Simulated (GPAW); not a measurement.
## zinc-blende (ZnS)₁₋ₓ(CdS)ₓ at x = 1: the S K absorption edge

What does the S K edge look like in zinc-blende (ZnS)₁₋ₓ(CdS)ₓ at x = 1?

Program: GPAW 26.7.0. Level of theory: X-ray absorption from dipole matrix elements to empty bands, plane-wave PAW PBE. Results are calculated unless marked as measured.

## 1. Starting point

It takes space group F-43m (No. 216, cubic). The conventional cell has a = 5.820 Å, b = 5.820 Å, c = 5.820 Å, α = 90.00°, β = 90.00°, γ = 90.00°. Cd has 4 S at 2.52 Å nearest. Nearest to S lie 4 Cd at 2.52 Å. 16-atom zinc-blende cell, 8 of 8 Zn sites taken by Cd at random, lattice constants typed for the ends and interpolated (Vegard). Farther neighbours and most contacts between anions are not listed.

Structure file:

```xyz
16
Lattice="0.0000 5.8200 5.8200 5.8200 0.0000 5.8200 5.8200 5.8200 0.0000" Properties=species:S:1:pos:R:3 pbc="T T T"
Cd    0.0000    0.0000    0.0000
S     1.4550    1.4550    1.4550
Cd    2.9100    2.9100    0.0000
S     4.3650    4.3650    1.4550
Cd    2.9100    0.0000    2.9100
S     4.3650    1.4550    4.3650
Cd    5.8200    2.9100    2.9100
S     7.2750    4.3650    4.3650
Cd    0.0000    2.9100    2.9100
S     1.4550    4.3650    4.3650
Cd    2.9100    5.8200    2.9100
S     4.3650    7.2750    4.3650
Cd    2.9100    2.9100    5.8200
S     4.3650    4.3650    7.2750
Cd    5.8200    5.8200    5.8200
S     7.2750    7.2750    7.2750
```

## 2. The field without a hole

A plain self-consistent run shows whether there is a gap, which decides the set-up of the core-hole run.

File scf.py:

```python
import numpy as np
from ase import Atoms
from ase.parallel import parprint, paropen
from gpaw import GPAW, PW, FermiDirac, Mixer, MixerDif, setup_paths
from gpaw.test import gen
setup_paths.insert(0, '.')
gen('S', name='nch1s', xcname='PBE', corehole=(1, 0, 0), write_xml=True)
from gpaw.mpi import world
world.barrier()

atoms = Atoms('CdSCdSCdSCdSCdSCdSCdSCdS',
    cell=[[0, 5.82, 5.82],
     [5.82, 0, 5.82],
     [5.82, 5.82, 0]],
    scaled_positions=[[0, 0, 0],
     [0.125, 0.125, 0.125],
     [0, 0, 0.5],
     [0.125, 0.125, 0.625],
     [0, 0.5, 0],
     [0.125, 0.625, 0.125],
     [0, 0.5, 0.5],
     [0.125, 0.625, 0.625],
     [0.5, 0, 0],
     [0.625, 0.125, 0.125],
     [0.5, 0, 0.5],
     [0.625, 0.125, 0.625],
     [0.5, 0.5, 0],
     [0.625, 0.625, 0.125],
     [0.5, 0.5, 0.5],
     [0.625, 0.625, 0.625]],
    pbc=True)
atoms.calc = calc = GPAW(legacy_gpaw=True, mode=PW(400, force_complex_dtype=True), xc='PBE', setups={1: 'nch1s'},
    kpts={'size': (4, 4, 4), 'gamma': True}, occupations=FermiDirac(0.05),
    charge=0, mixer=Mixer(0.1, 5, 50), maxiter=150,
    convergence={'density': 0.0001, 'eigenstates': 1e-6}, txt='scf.txt')
energy = atoms.get_potential_energy() + calc.get_reference_energy()
ef = calc.get_fermi_level()
out = dict(energy=energy, fermi=ef, forces=atoms.get_forces().tolist())
parprint(f'all-electron energy {energy:.4f} eV, Fermi level {ef:.4f} eV')
ev = np.array([[calc.get_eigenvalues(k, s) for k in range(len(calc.get_ibz_k_points()))] for s in range(calc.get_number_of_spins())])
out['homo'], out['lumo'], out['counts'] = ev[ev < ef].max(), ev[ev > ef].min(), sorted(set((ev < ef).sum((0, 2)).tolist()))
out['filled'] = (ev[:, 0] < ef).sum(1).tolist()
import json
with paropen('out.json', 'w') as f:
    json.dump(out, f)
```

Launch:

```console
$ OMP_NUM_THREADS=1 mpirun -n 4 gpaw python scf.py
```

Numbers of over 12 decimals in the logs are rounded to 6 here.

The log of the run:

```text
Input parameters:
  convergence: {density: 0.0001,
                eigenstates: 1e-06}
  kpts: {gamma: True,
         size: (4, 4, 4)}
  maxiter: 150
  mixer: {backend: pulay,
          beta: 0.1,
          method: separate,
          nmaxold: 5,
          weight: 50}
  mode: {ecut: 400.0,
         force_complex_dtype: True,
         name: pw}
  occupations: {fixmagmom: False,
                name: fermi-dirac,
                width: 0.05}
  setups: {1: nch1s}
  xc: PBE

Initialize ...

[... PAW data sets ...]

Reference energy: -1304245.906173  # eV

Spin-paired calculation

[... convergence settings ...]
Symmetries present (total): 6
  [... symmetry matrices ...]

64 k-points: 4 x 4 x 4 Monkhorst-Pack grid + [1/8,1/8,1/8]
13 k-points in the irreducible part of the Brillouin zone
       k-points in crystal coordinates                weights
   0:     0.00000000    0.00000000    0.00000000          1/64
   1:     0.25000000    0.00000000   -0.25000000          6/64
   2:     0.25000000    0.00000000    0.00000000          6/64
   3:     0.25000000    0.25000000   -0.25000000          6/64
   4:     0.25000000    0.25000000    0.00000000          6/64
   5:     0.25000000    0.25000000    0.25000000          2/64
   6:     0.50000000    0.00000000    0.00000000          3/64
   7:     0.50000000    0.25000000   -0.25000000          6/64
   8:     0.50000000    0.25000000    0.00000000         12/64
   9:     0.50000000    0.25000000    0.25000000          6/64
          ...
  12:     0.50000000    0.50000000    0.50000000          1/64

Wave functions: Plane wave expansion
  Cutoff energy: 400.000 eV
  Number of coefficients (min, max): 7102, 7239
  Pulay-stress correction: 0.000000 eV/Ang^3 (de/decut=0.000000)
  Using FFTW library
  Wavefunction extrapolation:
    Improved wavefunction reuse through dual PAW basis

Occupation numbers: Fermi-Dirac:
  width: 0.0500  # eV

Eigensolver
   Davidson(niter=2)

Densities:
  Coarse grid: 40*40*40 grid
  Fine grid: 80*80*80 grid
  Total Charge: 0.000000

Density mixing:
  Method: separate
  Backend: pulay
  Linear mixing parameter: 0.1
  old densities: 5
  Width of damping distribution: 1.1
  Damping of long wavelength oscillations: 50

[... Hamiltonian set-up ...]
Number of atoms: 16
Number of atomic orbitals: 104
Number of bands in calculation: 91
Number of valence electrons: 144
Bands to converge: occupied

... initialized

Initializing position-dependent things.

Density initialized from atomic densities
Creating initial wave functions:
  91 bands from LCAO basis set

                              S

                     S   Cd
                       S
                Cd
              S             S
                  Cd
                   S
         Cd            Cd
                     S
              Cd
            S   Cd

       Cd

Atomic positions and initial magnetic moments

Positions:
   0 Cd     0.000000    0.000000    0.000000    ( 0.0000,  0.0000,  0.0000)
   1 S      1.455000    1.455000    1.455000    ( 0.0000,  0.0000,  0.0000)
   2 Cd     2.910000    2.910000    0.000000    ( 0.0000,  0.0000,  0.0000)
   3 S      4.365000    4.365000    1.455000    ( 0.0000,  0.0000,  0.0000)
   4 Cd     2.910000    0.000000    2.910000    ( 0.0000,  0.0000,  0.0000)
   5 S      4.365000    1.455000    4.365000    ( 0.0000,  0.0000,  0.0000)
   6 Cd     5.820000    2.910000    2.910000    ( 0.0000,  0.0000,  0.0000)
[...]
13 S      4.365000    4.365000    7.275000    ( 0.0000,  0.0000,  0.0000)
  14 Cd     5.820000    5.820000    5.820000    ( 0.0000,  0.0000,  0.0000)
  15 S      7.275000    7.275000    7.275000    ( 0.0000,  0.0000,  0.0000)

Unit cell:
           periodic     x           y           z      points  spacing
  1. axis:    yes    0.000000    5.820000    5.820000    40     0.1680
  2. axis:    yes    5.820000    0.000000    5.820000    40     0.1680
  3. axis:    yes    5.820000    5.820000    0.000000    40     0.1680

  Lengths:   8.230723   8.230723   8.230723
  Angles:   60.000000  60.000000  60.000000

Effective grid spacing dv^(1/3) = 0.1833

iter:   1   -53.706000
iter:   2   -52.063717   -1.75  -1.12
iter:   3   -49.722159   -1.34  -1.20
iter:   4   -49.709193   -2.95  -1.58
iter:   5   -49.959910   -2.23  -1.61
iter:   6   -49.692958   -2.72  -1.99
iter:   7   -49.668628   -3.03  -2.58
iter:   8   -49.669509c  -4.24  -3.08
iter:   9   -49.669808c  -4.22  -3.12
iter:  10   -49.669078c  -5.35  -3.41
iter:  11   -49.669010c  -5.62  -3.85
iter:  12   -49.669010c  -7.37c -4.30c

Converged after 12 iterations.

Dipole moment: (-21.175399, -21.175399, -21.175399) |e|*Ang

Energy contributions relative to reference atoms: (reference = -1304245.906173)

Kinetic:       +161.403843
Potential:     -145.454777
External:        +0.000000
XC:             -67.365654
Entropy (-ST):   -0.000001
Local:           +1.747578
SIC:             +0.000000
--------------------------
Free energy:    -49.669010
Extrapolated:   -49.669010

Showing only first 2 kpts
 Kpt  Band  Eigenvalues  Occupancy
  0    70      3.67698    1.99999
  0    71      3.67698    1.99999
  0    72      4.81455    0.00005
  0    73      6.67963    0.00000

  1    70      2.98572    2.00000
  1    71      3.49239    2.00000
  1    72      6.40812    0.00000
  1    73      7.19509    0.00000

Fermi level: 4.28405

Gap: 1.138 eV
Transition (v -> c):
  (s=0, k=0, n=71, [0.00, 0.00, 0.00]) -> (s=0, k=0, n=72, [0.00, 0.00, 0.00])
No difference between direct/indirect transitions

Forces in eV/Ang:
  0 Cd   -0.00010   -0.00010   -0.00010
  1 S     0.00005    0.00005    0.00005
  2 Cd    0.00011    0.00011    0.00001
  3 S    -0.00022   -0.00022   -0.00030
  4 Cd    0.00011    0.00001    0.00011
  5 S    -0.00022   -0.00030   -0.00022
  6 Cd   -0.00009   -0.00006   -0.00006
[...]
13 S     0.00010    0.00010    0.00019
 14 Cd    0.00007    0.00007    0.00007
 15 S    -0.00023   -0.00023   -0.00023
Scalar-relativistic atomic PBE calculation for S (Sulfur, Z=16)
Core hole in 1s state (1s occupation: 2.0)
450 radial gridpoints.
|------------------------------------------------|
|------------------------------------------------|
[... the atom generator's iteration count ...]

Energy contributions:
-------------------------
Kinetic:     +400.475044
XC:           -25.464799
Potential:   -774.020431
-------------------------
Total:       -399.010186

state      eigenvalue         ekin         rmax
-----------------------------------------------
1s^2.0 :   -88.400017   122.217219        0.063
2s^2.0 :    -7.779192    18.562705        0.388
2p^6.0 :    -5.751522    17.633089        0.326
3s^2.0 :    -0.634076     2.729428        1.412
3p^4.0 :    -0.257545     1.914451        1.605
-----------------------------------------------
(units: Bohr and Hartree)

Generating PAW setup
Kinetic energy of the core from tauc = 388.453022
Cutoffs:
rc(s)=1.840
rc(p)=1.850
rc(d)=1.700
rc(vbar)=1.720
rc(comp)=1.430
rc(nct)=1.850

Kinetic energy of the core states: 387.358382
Charge: 0.0
Core electrons: 10.0
Valence electrons: 6.0
Pseudo-core charge: 0.058697
Shape function alpha=4.890
Pseudo-electron charge 6.443685
state    eigenvalue         norm
--------------------------------
3s(2) :    -0.634076     1.192540
*s    :     0.365924
3p(4) :    -0.257545     0.999977
*p    :     0.742455
*d    :     0.000000
--------------------------------

Diagonalizing with gridspacing h=0.050

state   all-electron     PAW
-------------------------------
3s:      -0.634076    -0.634693
3p:      -0.257545    -0.257957
*d:                    0.042231
*f:                    0.074234
-------------------------------
all-electron energy -1304295.5752 eV, Fermi level 4.2840 eV
```

Run time: 52 s. Hardware: 4 MPI ranks of Intel Xeon Platinum 8488C (Sapphire Rapids), shared host; peak memory 0.38 GiB; 3.5 min of CPU time.

The mesh shows a gap of 1.14 eV. The excited electron is kept all the same, so that all members of the series, with or without a gap, are treated alike.

## 3. Reference energy of the cell

The photon energy needs a difference of total energies, so the cell and mesh of the coming hole run are first run without a hole.

scf.py: that of step 2 with these lines changed.

```diff
@@ -32,3 +32,3 @@
 atoms.calc = calc = GPAW(legacy_gpaw=True, mode=PW(400, force_complex_dtype=True), xc='PBE', setups={1: 'nch1s'},
-    kpts={'size': (4, 4, 4), 'gamma': True}, occupations=FermiDirac(0.05),
+    kpts={'size': (3, 3, 3), 'gamma': True}, occupations=FermiDirac(0.02),
     charge=0, mixer=Mixer(0.1, 5, 50), maxiter=150,
```

The log of the run:

```text
Input parameters:
  convergence: {density: 0.0001,
                eigenstates: 1e-06}
  kpts: {gamma: True,
         size: (3, 3, 3)}
  maxiter: 150
  mixer: {backend: pulay,
          beta: 0.1,
          method: separate,
          nmaxold: 5,
          weight: 50}
  mode: {ecut: 400.0,
         force_complex_dtype: True,
         name: pw}
  occupations: {fixmagmom: False,
                name: fermi-dirac,
[...]
3s(2) :    -0.634076     1.192540
*s    :     0.365924
3p(4) :    -0.257545     0.999977
*p    :     0.742455
*d    :     0.000000
--------------------------------

Diagonalizing with gridspacing h=0.050

state   all-electron     PAW
-------------------------------
3s:      -0.634076    -0.634693
3p:      -0.257545    -0.257957
*d:                    0.042231
*f:                    0.074234
-------------------------------
all-electron energy -1304295.5591 eV, Fermi level 4.1211 eV
[key lines of the parts left out:]
Converged after 12 iterations.
Dipole moment: (-21.167153, -21.167153, -21.167153) |e|*Ang
Free energy:    -49.652938
Fermi level: 4.12114
```

Elapsed: 27 s, on 4 MPI ranks; peak memory 0.29 GiB; 1.8 min of CPU time.

Reference energy: -1304295.559 eV with the cores included.

[end of part 1 of 2]

[Banner, clock and machine lines of the logs are left out without a mark of their own.]

[Logs are printed without paths, hosts, clocks, repeated set-up lines and the standing remarks that a program may print on its own settings, such as how far it seeks lower states.]

[Hosts, paths, dates, database ids (printed as entryN), source tags and the programs' standing remarks are cut or masked in the printed files.]

[Lists of maxima count a maximum above −3 eV only where it reaches 4 % of the highest in the window and stands out from its surroundings by 2 % of it (1.5 % where it reaches 55 %); shoulders and weaker maxima are passed over, and of the rest the first, up to two pre-edge ones and the few strongest are named.]
